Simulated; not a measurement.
**NaScTeO: complex band structure**

Wanted: the relaxed cell of NaScTeO, its band edges and its decay constants. It is built by putting Te for part of the O in the NaScO2 structure of space group R-3m, with the volume rescaled by atomic radii. The parent structure comes from the Materials Project.

Program: an electronic-structure code. Level of theory: r2SCAN DFT, plane waves, PAW files, in the first sound run; inputs show where later runs differ. Results are calculated unless marked as measured.

Most raw output is cut from this account.

The structure was built from a prototype and need not be the compound's stable phase.

### 1. Starting point

It takes space group R3m (No. 160, trigonal). Conventional cell: a = 3.402 Å, b = 3.402 Å, c = 17.390 Å, α = 90.00°, β = 90.00°, γ = 120.00°. Nearest to Na lie 3 Te at 2.60 Å and 3 O at 2.60 Å. Nearest to Sc lie 3 O at 2.30 Å and 3 Te at 2.30 Å. Nearest to Te lie 3 Sc at 2.30 Å and 3 Na at 2.60 Å. Nearest to O lie 3 Sc at 2.30 Å and 3 Na at 2.60 Å. It derives from NaScO2. Te for part of the O in the NaScO2 structure of space group R-3m. Farther neighbours and most contacts between anions are not listed.

### 2. Relaxing the new crystal

The substituted atoms don't fit the parent's cell, so cell and atoms relax together. A small smearing keeps the run stable in case the gap closes on the way.

input.yaml

```yaml
crystal:
  lattice:
    - [1.7008600704, 0.9819920195, 5.7968185149]
    - [-1.7008600704, 0.9819920195, 5.7968185149]
    - [0.0, -1.9639840391, 5.7968185149]
  atoms:
    - { symbol: Na, position: [0.5, 0.5, 0.5] }
    - { symbol: Sc, position: [0.0, 0.0, 0.0] }
    - { symbol: Te, position: [0.73536121, 0.73536121, 0.73536121] }
    - { symbol: O, position: [0.26463879, 0.26463879, 0.26463879] }
kpoints:
  mp_grid: { grid: [8, 8, 8] }
scf:
  occupations: { method: gaussian, width: 0.03 }
hamiltonian:
  xc: r2scan
output:
  forces: true
  stress: true
relax:
  f_tol: 0.02
  max_steps: 60
  cell: {}
```

The run is started by

```sh
$ dft run input.yaml --threads 2 --pin off --max-ram 4096MiB --backend cpu --events-out ev --progress --plain --runs-dir out
```

The job ended after 92 s (2 threads of Intel Xeon Platinum 8488C (Sapphire Rapids), shared host; peak memory 0.66 GiB; 3 min of CPU time).

Step by step:

```tsv
step	energy less that of the first step (eV)	largest force component (eV/Å)	pressure (GPa)	volume (Å³)
1	0.0000	13.5946	58.27	58.09
2	-4.0463	6.3012	28.69	62.39
3	-5.5361	1.2626	13.21	66.41
4	-5.9103	0.6453	0.56	75.32
5	-5.9693	0.3329	-0.02	75.51
6	-5.9762	0.1690	-0.07	75.79
7	-5.9794	0.0671	-0.05	75.83
8	-5.9798	0.0100	-0.02	75.92
9*	-5.9931	0.0100	0.16	75.92
10	-5.9933	0.0037	-0.01	76.15
11*	-5.9934	0.0037	-0.01	76.15
```

Relaxation steps marked * repeat the geometry before them on a plane-wave basis chosen anew for their cell, so energy and pressure can jump there.

The run keeps the 6 symmetry operations that it works with, so distortions that break them were not tested.

```tsv
cell as run	before	after	change
a (Å)	6.120	7.012	+14.6 %
b (Å)	6.120	7.012	+14.6 %
c (Å)	6.120	7.012	+14.6 %
α (°)	32.27	29.96	-7.2 %
β (°)	32.27	29.96	-7.2 %
γ (°)	32.27	29.96	-7.2 %
volume (Å³/atom)	14.52	19.04	+31.1 %
```

The atoms that moved most (Å, as changes of fractional coordinates times the final cell):

```tsv
atom	dx	dy	dz	length
Sc2	0.000	0.000	-0.459	0.459
Na1	0.000	0.000	0.360	0.360
Te3	0.000	0.000	0.081	0.081
O4	0.000	0.000	0.018	0.018
```

The relaxed structure:

```xyz
4
Lattice="1.8124 1.0464 6.6921 -1.8124 1.0464 6.6921 0.0000 -2.0928 6.6921" Properties=species:S:1:pos:R:3 pbc="T T T"
Na    0.0000    0.0000   10.3981
Sc    0.0000    0.0000   -0.4590
Te    0.0000    0.0000   14.8439
O     0.0000    0.0000    5.3313
```

Numbers from this step:

```yaml
free_energy: -11197.5720 eV
fermi_energy: 10.17 eV
pressure: -0.01022 GPa
```

The largest force component on a free atom ends at 0.0037 eV/Å.

### 3. Band edges

The energy window and the wavevectors of the next steps follow from the band edges, so these are searched first, off the mesh as well.

input.yaml

```yaml
crystal:
  lattice:
    - [1.8124450387, 1.0464156309, 6.6920556401]
    - [-1.8124450387, 1.0464156309, 6.6920556401]
    - [0.0, -2.092831262, 6.6920556401]
  atoms:
    - { symbol: Na, position: [0.5179304115, 0.5179304115, 0.5179304115] }
    - { symbol: Sc, position: [-0.0228626794, -0.0228626794, -0.0228626794] }
    - { symbol: Te, position: [0.7393809568, 0.7393809568, 0.7393809568] }
    - { symbol: O, position: [0.2655513111, 0.2655513111, 0.2655513111] }
kpoints:
  mp_grid: { grid: [8, 8, 8] }
  band_path: { path: [VBM, CBM], npoints: 30 }
scf:
  occupations: { method: fixed }
hamiltonian:
  xc: r2scan
output:
  eigenvalues: true
  write_potential: true
  write_density: true
  volumetric_format: npy
```

Run time: 17 s. Hardware: 2 threads; peak memory 0.61 GiB.

Numbers from this step:

- Fermi energy: 10.06 eV
- gap on the k-mesh: 0.2155 eV
- gap on path: 0.2155 eV, by band count; negative where bands overlap
- direct gap on path: 0.2155 eV
- edge places on path: 0, 0 1/A along the path

Levels at VBM (eV): -6.31, -5.31, -5.31, -3.45, 0.00, 0.00, 0.22, 1.05, 1.05, 1.43, 3.40.

The searched edges give 0.216 eV, as on the mesh.

### 4. Decaying states in the gap, plane (001), k-mesh 8×8×8

This step: r2SCAN DFT, plane waves, PAW files; complex bands by layer matching along the plane's normal.

The same crystal is laid in a cell whose first two vectors span the (001) plane (indices of the standard conventional cell, whose axes can be ordered otherwise than in the bulk input). At fixed energy and wavevector in the plane the solver finds all kz, real and complex. A few wavevectors are listed, (0, 0) and (0.5, 0) in units of the plane's reciprocal vectors; the slowest state needn't be among them.

input.yaml

```yaml
crystal:
  lattice:
    - [3.624890077, 0.0, 0.0]
    - [1.812445039, 3.139246893, 0.0]
    - [1.812445039, -1.046415631, 6.69205564]
  atoms:
    - { symbol: Na, position: [0.035860823, 0.4820695885, 0.4462087655] }
    - { symbol: Sc, position: [0.9542746412, 0.0228626794, 0.0685880382] }
    - { symbol: Te, position: [0.4787619136, 0.2606190432, 0.7818571296] }
    - { symbol: O, position: [0.5311026222, 0.7344486889, 0.2033460667] }
kpoints:
  mp_grid: { grid: [8, 8, 8] }
scf:
  occupations: { method: fixed }
hamiltonian:
  xc: r2scan
output:
  eigenvalues: true
  transmission:
    leads: [[0, 0]]
    kpoints: [[0.0, 0.0], [0.5, 0.0]]
    e_range: [-1.0, 1.22]
    de: 0.06
```

Elapsed: 14 s, on 2 threads; peak memory 0.61 GiB; 27 s of CPU time.

Numbers from this step:

| Property | Result |
| --- | --- |
| level to which the leads are filled | 0.1078 eV from the Fermi level |
| decay constant at the filling level, zone centre | 0.08992 Å⁻¹ |
| decay constant at the filling level, slowest listed point | 0.0899 Å⁻¹ |

K parallel (0, 0); values up to 1.5 1/Å, a degenerate pair printed once or twice; energies at which all values exceed this have no row. Table of Im kz of the slowest decaying states by energy, zero at the highest filled level on the SCF mesh:

```tsv
energy (eV)	decay 1 (Å⁻¹)	decay 2 (Å⁻¹)	decay 3 (Å⁻¹)	decay 4 (Å⁻¹)
-1.000	0.222	0.765	1.03	1.29
-0.880	0.216	0.742	1.02	1.28
-0.760	0.208	0.717	1.01	1.28
-0.640	0.199	0.687	0.991	1.27
-0.580	0.194	0.670	0.983	1.26
-0.460	0.183	0.631	0.967	1.25
-0.340	0.169	0.579	0.950	1.23
-0.220	0.153	0.506	0.932	1.21
-0.100	0.133	0.370	0.913	1.18
0.020	0.107	0.225	0.893	1.15
0.080	0.0899	0.378	0.883	1.13
0.200	0.0308	0.496	0.860	1.10
0.320	0.557	0.836	1.06	1.20
0.440	0.597	0.809	1.02	1.19
0.560	0.626	0.779	0.973	1.18
0.680	0.649	0.744	0.917	1.17
0.800	0.666	0.703	0.843	1.17
0.860	0.673	0.680	0.794	1.16
0.980	0.622	0.625	0.685	1.15
1.100	0.534	0.582	0.695	1.15
1.220	0.316	0.700	0.745	1.14
```

K parallel (0.5, 0); values up to 1.5 1/Å, a degenerate pair printed once or twice; energies at which all values exceed this have no row. The Im kz of the slowest decaying states by energy, zero at the highest filled level on the SCF mesh:

```tsv
energy (eV)	decay 1 (Å⁻¹)	decay 2 (Å⁻¹)	decay 3 (Å⁻¹)	decay 4 (Å⁻¹)
-1.000	0.460	0.969	1.07	1.48
-0.940	0.458	0.968	1.09	1.47
-0.820	0.452	0.966	1.14	1.44
-0.760	0.449	0.965	1.16	1.42
-0.640	0.441	0.965	1.20	1.37
-0.580	0.437	0.965	1.22	1.34
-0.460	0.427	0.966	1.26	1.29
-0.400	0.421	0.968	1.27	1.27
-0.280	0.409	0.972	1.22	1.30
-0.220	0.401	0.975	1.20	1.31
-0.100	0.384	0.983	1.17	1.30
-0.040	0.374	0.988	1.15	1.29
0.020	0.335	0.392	0.995	1.14
0.080	0.300	0.401	1.00	1.12
0.140	0.265	0.406	1.02	1.11
0.260	0.175	0.411	1.07	1.08
0.320	0.0957	0.412	1.07	1.10
0.440	0.414	1.04	1.08	1.35
0.500	0.414	1.03	1.08	1.35
0.620	0.0498	0.413	1.01	1.06
0.680	0.134	0.413	0.995	1.05
0.800	0.205	0.413	0.970	1.03
0.860	0.227	0.414	0.957	1.02
0.980	0.260	0.418	0.930	0.990
1.040	0.272	0.422	0.916	0.972
1.160	0.294	0.445	0.887	0.921
1.220	0.306	0.477	0.794	0.871
```

At +0.08 eV, the grid energy nearest the filling level (the middle of the gap on the SCF mesh), the slowest state at the listed wavevectors decays with κ = 0.0899 Å⁻¹, its amplitude falling by e over 11 Å. Through 1 nm of this crystal that state's transmission falls by exp(−2 × 0.0899 Å⁻¹ × 10 Å) = 0.17.

### 5. Decay over the two-dimensional zone

The listed points could miss the slowest state, so one energy near mid-gap is solved on a mesh of 12×12.

Edit input.yaml of step 4 so:

```diff
@@ -18,6 +18,2 @@
   eigenvalues: true
-  transmission:
-    leads: [[0, 0]]
-    kpoints: [[0.0, 0.0], [0.5, 0.0]]
-    e_range: [-1.0, 1.22]
-    de: 0.06
+  transmission: { leads: [[0, 0]], kmesh: [12, 12], e_range: [0.11, 0.12], de: 0.05 }
```

The job ended after 14 s (2 threads; peak memory 0.65 GiB).

This step gave:

```yaml
least_decay_constant_on_the_mesh: 0.0798 Å⁻¹
```

Slowest decay constant (1/Å; 0 where a channel is open) over k1 and k2. At 0.1100 eV from the Fermi level.

Ten even steps from '0' (0.080) to '9' (0.493):
```
688886456654
789875456545
888865566556
787666434666
665563113655
444541014544
655631136556
766643466678
865566556888
754565457898
645665468888
467876467876
```
Columns: k1 (b1) from -0.5 to 0.417; rows upwards: k2 (b2) from -0.5 to 0.417.

The least value on the mesh is 0.0798 Å⁻¹ at +0.11 eV. At that energy the listed points give about 0.0789 Å⁻¹ by interpolation, so the mesh holds no clearly slower state.

### 6. Decaying states in the gap, plane (110), k-mesh 12×12×12

The same for the (110) plane, at (0, 0) and (0.5, 0), to see how the decay depends on direction.

input.yaml

```yaml
crystal:
  lattice:
    - [7.01167251, 0.0, 0.0]
    - [-1.87399341, 5.9922978, 0.0]
    - [-0.936996705, 2.9961489, 1.812445039]
  atoms:
    - { symbol: Na, position: [0.5537912345, 0.5179304115, 0.0] }
    - { symbol: Sc, position: [0.9314119618, 0.9771373206, 0.0] }
    - { symbol: Te, position: [0.2181428704, 0.7393809568, 0.0] }
    - { symbol: O, position: [0.7966539333, 0.2655513111, 0.0] }
kpoints:
  mp_grid: { grid: [12, 12, 12] }
scf:
  occupations: { method: fixed }
hamiltonian:
  xc: r2scan
output:
  eigenvalues: true
  transmission:
    leads: [[0, 0]]
    kpoints: [[0.0, 0.0], [0.5, 0.0]]
    e_range: [-1.0, 1.22]
    de: 0.06
```

Elapsed: 1.8 min, on 2 threads; peak memory 1.5 GiB.

Numbers from this step:

```
free energy                                               : -11197.5748 eV
gap on the k-mesh                                         : 0.2184 eV
level to which the leads are filled                       : 0.1092 eV from the Fermi level
decay constant at the filling level, zone centre          : 0.0502 Å⁻¹
decay constant at the filling level, slowest listed point : 0.0502 Å⁻¹
```

K parallel (0, 0); values up to 1.5 1/Å, a degenerate pair printed once or twice; energies at which all values exceed this have no row. Table of Im kz of the slowest decaying states by energy, zero at the highest filled level on the SCF mesh:

```tsv
energy (eV)	decay 1 (Å⁻¹)	decay 2 (Å⁻¹)	decay 3 (Å⁻¹)	decay 4 (Å⁻¹)
-1.000	0.151	0.431	0.495	0.572
-0.880	0.160	0.410	0.489	0.558
-0.760	0.166	0.388	0.481	0.544
-0.640	0.170	0.365	0.473	0.528
-0.580	0.172	0.353	0.469	0.520
-0.460	0.173	0.327	0.459	0.503
-0.340	0.172	0.298	0.448	0.484
-0.220	0.169	0.266	0.435	0.464
-0.100	0.162	0.227	0.422	0.442
0.020	0.0260	0.0445	0.150	0.180
0.080	0.0502	0.0901	0.141	0.148
0.200	0.0478	0.107	0.115	0.373
0.320	0.0545	0.102	0.144	0.338
0.440	0.112	0.160	0.295	0.335
0.560	0.118	0.167	0.239	0.308
0.680	0.120	0.153	0.164	0.283
0.800	0.116	0.152	0.281	0.492
0.860	0.110	0.141	0.286	0.488
0.980	0.0810	0.100	0.103	0.299
1.100	0.0784	0.131	0.314	0.365
1.220	0.180	0.237	0.269	0.327
```

K parallel (0, 0). The Re kz of states that move upwards by energy, zero at the highest filled level on the SCF mesh:

```tsv
energy (eV)	channel 1 (Å⁻¹)	channel 2 (Å⁻¹)	channel 3 (Å⁻¹)	channel 4 (Å⁻¹)
-1.000	-0.387	-0.228	-	-
-0.880	-0.356	-0.210	-	-
-0.760	-0.324	-0.191	-	-
-0.640	-0.291	-0.172	-	-
-0.580	-0.273	-0.162	-	-
-0.460	-0.237	-0.141	-	-
-0.340	-0.198	-0.118	-	-
-0.220	-0.155	-0.0924	-	-
-0.100	-0.101	-0.0603	-	-
0.020	-	-	-	-
0.080	-	-	-	-
0.200	-	-	-	-
0.320	0.132	-	-	-
0.440	-1.62	0.198	-	-
0.560	-1.53	0.251	-	-
0.680	-1.42	0.299	-	-
0.800	-1.29	-0.586	0.354	0.855
0.860	-1.23	-0.490	0.400	0.924
0.980	-1.10	1.05	-	-
1.100	0.0792	0.128	-	-
1.220	-1.04	0.165	0.367	1.08
```

K parallel (0.5, 0); values up to 1.5 1/Å, a degenerate pair printed once or twice; energies at which all values exceed this have no row. The Im kz of the slowest decaying states by energy, zero at the highest filled level on the SCF mesh:

```tsv
energy (eV)	decay 1 (Å⁻¹)	decay 2 (Å⁻¹)	decay 3 (Å⁻¹)	decay 4 (Å⁻¹)
-1.000	0.160	0.466	0.515	0.582
-0.880	0.170	0.457	0.508	0.573
-0.760	0.177	0.446	0.500	0.564
-0.640	0.183	0.434	0.490	0.555
-0.580	0.186	0.427	0.486	0.550
-0.460	0.190	0.411	0.475	0.540
-0.340	0.192	0.393	0.464	0.530
-0.220	0.192	0.372	0.451	0.520
-0.100	0.19	0.349	0.438	0.509
0.020	0.04	0.0702	0.186	0.321
0.080	0.0585	0.103	0.182	0.305
0.200	0.0814	0.144	0.173	0.267
0.320	0.0960	0.157	0.171	0.218
0.440	0.105	0.132	0.147	0.190
0.560	0.0809	0.111	0.204	0.332
0.680	0.111	0.215	0.304	0.369
0.800	0.107	0.244	0.269	0.286
0.860	0.102	0.245	0.249	0.392
0.980	0.0764	0.187	0.212	0.368
1.100	0.0182	0.119	0.207	0.278
1.220	0.207	0.266	0.347	0.352
```

K parallel (0.5, 0). Re kz of states that move upwards against energy, zero at the highest filled level on the SCF mesh:

```tsv
energy (eV)	channel 1 (Å⁻¹)	channel 2 (Å⁻¹)	channel 3 (Å⁻¹)	channel 4 (Å⁻¹)
-1.000	-0.382	-0.219	-	-
-0.940	-0.366	-0.210	-	-
-0.820	-0.335	-0.192	-	-
-0.760	-0.319	-0.182	-	-
-0.640	-0.285	-0.163	-	-
-0.580	-0.268	-0.153	-	-
-0.460	-0.232	-0.132	-	-
-0.400	-0.212	-0.121	-	-
-0.280	-0.170	-0.0972	-	-
-0.220	-0.146	-0.0836	-	-
-0.100	-0.0867	-0.0494	-	-
-0.040	-0.0332	-0.0188	-	-
0.020	-	-	-	-
0.080	-	-	-	-
0.140	-	-	-	-
0.260	-	-	-	-
0.320	-	-	-	-
0.440	-	-	-	-
0.500	-	-	-	-
0.620	-1.71	-0.593	0.907	-
0.680	-1.63	-0.543	0.957	-
0.800	-1.54	-0.452	1.04	-
0.860	-1.48	-0.400	1.09	-
0.980	-1.28	-0.153	1.22	-
1.040	-0.0206	-	-	-
1.160	0.0468	0.144	-	-
1.220	-1.24	0.0786	0.194	1.37
```

At the listed wavevectors the last open channel is at -0.04 eV and the next at +0.26 eV on the grid. At +0.08 eV, the grid energy nearest the filling level (the middle of the gap on the SCF mesh), the slowest state at the listed wavevectors decays with κ = 0.0502 Å⁻¹, its amplitude falling by e over 20 Å; the first such run, plane (001), gave 0.0899 Å⁻¹.

(Part 1 of 2 ends here.)

[Logs are printed without paths, hosts, clocks, repeated set-up lines and the standing remarks that a program may print on its own settings, such as how far it seeks lower states.]

[Hosts, paths, dates, database ids (printed as entryN), source tags and the programs' standing remarks are cut or masked in the printed files.]
